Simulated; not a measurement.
Rows from a G0W0 calculation on GaAs (honeycomb monolayer) (G0W0 on PBE, plane waves, PAW; PAW set soft_1; 6×6×1 mesh, 311 empty bands, screening to 54 eV, PAW set soft_1 files), in eV. Spin-orbit coupling is left out.

```csv
row,Σx,Σc,Vxc,Z
A,-3.40,-2.63,-6.21,0.72
B,-14.11,1.34,-12.37,0.66
C,-16.67,1.41,-14.90,0.68
D,-3.83,-3.41,-7.36,0.69
E,-6.77,-3.16,-10.26,0.68
F,-10.42,-3.03,-14.10,0.70
```

**Question.** Which rows are filled states and which are empty ones, and how can one tell?

Filled: B and C. Empty: A, D, E and F. The sign of Σc tells: for a filled state bare exchange, which holds its interaction with itself, lies below Vxc (Σx − Vxc is -1.7 eV or lower here) and screening gives part back as a positive Σc. For an empty state Σx lies above Vxc (+2.8 eV or more) and the Coulomb hole leaves Σc negative.

Measured cost: 1.7 min on 4 threads of Arm Neoverse V1, shared host (G0W0, PBE, GaAs, 2 atoms, k-mesh 6×6×1, cutoff 420 eV, 311 empty bands, screening cutoff 54 eV, contour deformation).

[Paths, hosts, dates, memory and timing lines, banners, echoed tables and standing remarks are left out of the program output.]

[Logs are printed without paths, hosts, clocks, repeated set-up lines and the standing remarks that a program may print on its own settings, such as how far it seeks lower states.]

[Runs of the session that timed out or met a known fault of the program may be left out.]

[Cells called generated may have been cut or substituted from an entry of the Crystallography Open Database or the Materials Project.]

[Hosts, paths, dates, database ids (printed as entryN), source tags and the programs' standing remarks are cut or masked in the printed files.]
